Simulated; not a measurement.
**What other settings do to the phonons of Sr2Hf (built on the sites of a database entry of HfBe2)**

Aim: a phonon run on Sr2Hf (built on the sites of a database entry of HfBe2) at the usual settings, then tests of other inputs against it.

Calculated with an electronic-structure code; DFT PBEsol, scalar-relativistic, plane waves, PAW.

Most raw output is cut from this account.

The structure was built from a prototype and need not be the compound's stable phase.

## Step 1: The starting structure

The structure is hexagonal, space group P6/mmm (No. 191). The conventional cell has a = 5.887 Å, b = 5.887 Å, c = 3.313 Å, α = 90.00°, β = 90.00°, γ = 120.00°. Hf has 2 Hf at 3.31 Å nearest. Nearest to Sr lie 5 Sr at 3.31 to 3.40 Å. Farther neighbours are not listed.

As a file:

```cif
data_structure
_symmetry_space_group_name_H-M 'P6/mmm'
_symmetry_Int_Tables_number 191
_cell_length_a 5.8871
_cell_length_b 5.8871
_cell_length_c 3.3132
_cell_angle_alpha 90.000
_cell_angle_beta 90.000
_cell_angle_gamma 120.000
_cell_volume 99.45
loop_
_atom_site_label
_atom_site_type_symbol
_atom_site_symmetry_multiplicity
_atom_site_Wyckoff_symbol
_atom_site_fract_x
_atom_site_fract_y
_atom_site_fract_z
_atom_site_occupancy
Hf1 Hf 1 a 0.00000 0.00000 0.00000 1
Sr1 Sr 2 d 0.33333 0.66667 0.50000 1
```

## Step 2: Linear response at the zone centre

The cell comes from relaxations at this level that are not shown. The zone centre comes first: it holds the modes that light can see, as far as symmetry allows. No field response is asked, since the mesh shows no gap.

Contents of input.yaml:

```yaml
crystal:
  lattice:
    - [5.8871168484, 0.0, 0.0]
    - [-2.9435584242, 5.0983927457, 0.0]
    - [0.0, 0.0, 3.3132417562]
  atoms:
    - { symbol: Hf, position: [0.0, 0.0, 0.0] }
    - { symbol: Sr, position: [0.3333333333, 0.6666666667, 0.5] }
    - { symbol: Sr, position: [0.6666666667, 0.3333333333, 0.5] }
kpoints:
  mp_grid: { grid: [10, 10, 12] }
hamiltonian:
  xc: pbesol
scf:
  occupations: { method: methfessel_paxton, width: 0.2 }
output:
  eigenvalues: true
phonons:
  method: dfpt
```

Launch:

```
$ dft run input.yaml --threads 8 --pin off --max-ram 14336MiB --backend cpu --events-out ev --progress --plain --runs-dir out
```

Elapsed: 27 s, on 8 threads of Intel Xeon Platinum 8488C (Sapphire Rapids), shared host; peak memory 2.1 GiB.

Numbers from this step:

- volume per atom: 33.15 Å³
- gap on the k-mesh: 0 eV
- sum-rule residual before enforcement: 4.46e-5 eV/Å²
- point group: 6/mmm
- highest optical mode at the zone centre (no LO-TO term): 131.7 cm⁻¹
- lowest optical zone-centre mode: 24.84 cm⁻¹

Patterns of degenerate modes are one choice out of their space. Modes at Γ, with each element's share of the kinetic energy:

| mode | frequency (cm⁻¹) | symmetry | Hf % | Sr % |
| --- | --- | --- | --- | --- |
| 1 | 0.0 | acoustic | 50 | 50 |
| 2 | 0.0 | acoustic | 50 | 50 |
| 3 | 0.0 | acoustic | 50 | 50 |
| 4 | 24.8 | B1g | 0 | 100 |
| 5 | 77.8 | E1u | 50 | 50 |
| 6 | 77.8 | E1u | 50 | 50 |
| 7 | 88.0 | A2u | 50 | 50 |
| 8 | 131.7 | E2g | 0 | 100 |
| 9 | 131.7 | E2g | 0 | 100 |

Displacements in mode 4 (24.8 cm⁻¹), the largest set to 1:
```
Hf1  0.00  0.00  0.00
Sr2  0.00  0.00 -1.00
Sr3  0.00  0.00  1.00
```

Displacements in mode 8 (131.7 cm⁻¹), the largest set to 1:
```
Hf1  0.00  0.00  0.00
Sr2 -0.01 -1.00  0.00
Sr3  0.01  1.00  0.00
```

Before it was imposed, the acoustic sum rule was missed by 4.5e-5 eV/Å². Small misses are needed for a sound result but don't prove that mesh and cutoff are converged. The lowest optical mode is real, 24.8 cm⁻¹.

## Step 3: Phonons on a q mesh

Stability and thermal properties need the whole zone. Linear response on a 2×2×4 q mesh gives force constants as far as a supercell of that size would.

Changes to input.yaml since step 2:

```diff
@@ -19 +19,9 @@
   method: dfpt
+  qmesh: [2, 2, 4]
+  temperatures: { t_max: 1000, t_step: 50 }
+  qpath:
+    path:
+      - [[0.0, 0.0, 0.0], [0.5, 0.0, 0.0], [0.33333333, 0.33333333, 0.0], [0.0, 0.0, 0.0], [0.0, 0.0, 0.5], [0.5, 0.0, 0.5], [0.33333333, 0.33333333, 0.5], [0.0, 0.0, 0.5]]
+      - [[0.5, 0.0, 0.5], [0.5, 0.0, 0.0]]
+      - [[0.33333333, 0.33333333, 0.5], [0.33333333, 0.33333333, 0.0]]
+    npoints: 10
```

Wall time 3.2 min (8 threads); peak memory 2.7 GiB; 24 min of CPU time.

This step gave:

| Quantity | Value |
| --- | --- |
| sum-rule residual before enforcement | 4.62e-5 eV/Å² |
| lowest frequency on the path | -44.37 cm⁻¹ |
| highest frequency on the path or at a solved wavevector | 152.3 cm⁻¹ |
| lowest mode on the q mesh (acoustic modes at Γ apart) | -39.74 cm⁻¹ |

Frequencies (cm⁻¹) solved at each irreducible wavevector; negative means imaginary. Frequencies by wavevector, by row:

| q in reciprocal lattice units | star | mode 1 | mode 2 | mode 3 | mode 4 | mode 5 | mode 6 | mode 7 | mode 8 | mode 9 |
| --- | --- | --- | --- | --- | --- | --- | --- | --- | --- | --- |
| 0 0 0 | 1 | 0 | 0 | 0 | 24.8 | 77.8 | 77.8 | 88 | 131.7 | 131.7 |
| 0 0 0.25 | 2 | 23.2 | 27.4 | 27.4 | 67.7 | 67.7 | 107 | 107.4 | 129.3 | 129.3 |
| 0 0 -0.5 | 1 | 25.8 | 41.6 | 41.6 | 56.4 | 56.4 | 126.8 | 126.8 | 150.7 | 152.3 |
| 0 -0.5 0 | 3 | 25.2 | 33.3 | 35.9 | 41.3 | 43 | 61.7 | 75.1 | 117.8 | 131.6 |
| 0 -0.5 0.25 | 6 | 20.9 | 25.6 | 26.3 | 45.2 | 59.9 | 100.1 | 105 | 112.1 | 129.5 |
| 0 -0.5 -0.5 | 3 | -39.7 | -26.3 | 26.1 | 37.4 | 45.3 | 93 | 122.8 | 145 | 147.8 |

Symmetry leaves 6 wavevectors to solve. The lowest mode among them, the acoustic zeros apart, lies at q = (0, -0.5, -0.5) and is imaginary, 39.7i cm⁻¹, so the energy falls along it. Between them the interpolated path dips to 44i cm⁻¹.

## Step 4: Test: SCF threshold 0.001 eV

The change under test: SCF threshold 0.001 eV. Left out, the threshold of a response run is 1e-10 eV or tighter, since second derivatives need a tighter ground state than energies do; the typed value is looser. Against the base run the input also has a 2×2×2 q mesh and a cap on SCF iterations.

Changes to input.yaml since step 3:

```diff
@@ -15,2 +15,4 @@
   occupations: { method: methfessel_paxton, width: 0.2 }
+  max_iter: 50
+  convergence: { dr2_threshold: 0.001 }
 output:
@@ -19,3 +21,3 @@
   method: dfpt
-  qmesh: [2, 2, 4]
+  qmesh: [2, 2, 2]
   temperatures: { t_max: 1000, t_step: 50 }
```

The job ended after 1.9 min (8 threads; peak memory 1.9 GiB).

This step gave:

| Quantity | Value |
| --- | --- |
| sum-rule residual before enforcement | 0.01948 eV/Å² |
| lowest frequency on the path | -44.38 cm⁻¹ |
| lowest optical zone-centre mode | 24.89 cm⁻¹ |
| lowest mode on the q mesh (acoustic modes at Γ apart) | -39.7 cm⁻¹ |

Frequencies (cm⁻¹) solved at each irreducible wavevector; negative means imaginary. Frequencies by wavevector, by row:

| q in reciprocal lattice units | star | mode 1 | mode 2 | mode 3 | mode 4 | mode 5 | mode 6 | mode 7 | mode 8 | mode 9 |
| --- | --- | --- | --- | --- | --- | --- | --- | --- | --- | --- |
| 0 0 0 | 1 | 0 | 0 | 0 | 24.9 | 77.9 | 77.9 | 88 | 131.7 | 131.7 |
| 0 0 -0.5 | 1 | 25.9 | 41.6 | 41.6 | 56.4 | 56.4 | 126.8 | 126.8 | 150.6 | 152.3 |
| 0 -0.5 0 | 3 | 25.2 | 33.4 | 35.9 | 41.4 | 43 | 61.8 | 75.1 | 117.8 | 131.6 |
| 0 -0.5 -0.5 | 3 | -39.7 | -26.2 | 26.1 | 37.4 | 45.3 | 92.9 | 122.8 | 145 | 147.8 |

Patterns of degenerate modes are one choice out of their space. Modes at Γ, with each element's share of the kinetic energy:

| mode | frequency (cm⁻¹) | symmetry | Hf % | Sr % |
| --- | --- | --- | --- | --- |
| 1 | 0.0 | acoustic | 50 | 50 |
| 2 | 0.0 | acoustic | 50 | 50 |
| 3 | 0.0 | acoustic | 50 | 50 |
| 4 | 24.9 | B1g | 0 | 100 |
| 5 | 77.9 | E1u | 50 | 50 |
| 6 | 77.9 | E1u | 50 | 50 |
| 7 | 88.0 | A2u | 50 | 50 |
| 8 | 131.7 | E2g | 0 | 100 |
| 9 | 131.7 | E2g | 0 | 100 |

With SCF threshold 0.001 eV the modes at Γ move by up to 0.1 cm⁻¹. The program converged the ground state far past the typed threshold, as a response run does, so the frequencies hardly move; the sum-rule residuals can still show it.

## Step 5: Test: response accuracy high

The change under test: response accuracy high. The key sets when the response loops end. Against the base run the input also has a 2×2×2 q mesh.

Changes to input.yaml since step 4:

```diff
@@ -15,4 +15,2 @@
   occupations: { method: methfessel_paxton, width: 0.2 }
-  max_iter: 50
-  convergence: { dr2_threshold: 0.001 }
 output:
@@ -29 +27,2 @@
     npoints: 10
+  response_accuracy: high
```

Wall time 2.2 min (8 threads); peak memory 1.9 GiB.

Numbers from this step:

* sum-rule residual before enforcement: 3.84e-5 eV/Å²
* lowest frequency on the path: -44.37 cm⁻¹
* lowest optical zone-centre mode: 24.84 cm⁻¹
* lowest mode on the q mesh (acoustic modes at Γ apart): -39.74 cm⁻¹

Frequencies (cm⁻¹) solved at each irreducible wavevector; negative means imaginary. Frequencies by wavevector, by row:

| q in reciprocal lattice units | star | mode 1 | mode 2 | mode 3 | mode 4 | mode 5 | mode 6 | mode 7 | mode 8 | mode 9 |
| --- | --- | --- | --- | --- | --- | --- | --- | --- | --- | --- |
| 0 0 0 | 1 | 0 | 0 | 0 | 24.8 | 77.8 | 77.8 | 88 | 131.7 | 131.7 |
| 0 0 -0.5 | 1 | 25.8 | 41.6 | 41.6 | 56.4 | 56.4 | 126.8 | 126.8 | 150.7 | 152.3 |
| 0 -0.5 0 | 3 | 25.2 | 33.3 | 35.9 | 41.3 | 43 | 61.7 | 75.1 | 117.8 | 131.6 |
| 0 -0.5 -0.5 | 3 | -39.7 | -26.3 | 26.1 | 37.4 | 45.3 | 93 | 122.8 | 145 | 147.8 |

Patterns of degenerate modes are one choice out of their space. Modes at Γ, with each element's share of the kinetic energy:

(Unchanged from step 2.)

With response accuracy high the modes at Γ move by less than 0.1 cm⁻¹.

## Step 6: Results

- highest optical mode at the zone centre (no LO-TO term), base: 132 cm⁻¹
- lowest optical zone-centre mode, base: 24.8 cm⁻¹
- highest optical mode at the zone centre (no LO-TO term), SCF threshold 0.001 eV: 132 cm⁻¹
- lowest optical zone-centre mode, SCF threshold 0.001 eV: 24.9 cm⁻¹
- highest optical mode at the zone centre (no LO-TO term), response accuracy high: 132 cm⁻¹
- lowest optical zone-centre mode, response accuracy high: 24.8 cm⁻¹

**Reading.** With SCF threshold 0.001 eV the modes at Γ move by up to 0.1 cm⁻¹. The program converged the ground state far past the typed threshold, as a response run does, so the frequencies hardly move; the sum-rule residuals can still show it. With response accuracy high the modes at Γ move by less than 0.1 cm⁻¹. The base run itself has imaginary modes: it ran to its end, but the structure is not a minimum. With no gap, or one that is small against the smearing, the frequencies hang on the k mesh and the smearing, most of all near Kohn anomalies. Spin-orbit coupling is left out, which can matter for the heavy elements here. A phonon run warned that its eigensolver left some bands unconverged in a pass. The starting cell was built on a prototype and not taken from a measurement, so the phase need not exist. These are harmonic frequencies at zero temperature: anharmonic shifts, linewidths and thermal expansion are left out.

[Logs are printed without paths, hosts, clocks, repeated set-up lines and the standing remarks that a program may print on its own settings, such as how far it seeks lower states.]

[Hosts, paths, dates, database ids (printed as entryN), source tags and the programs' standing remarks are cut or masked in the printed files.]
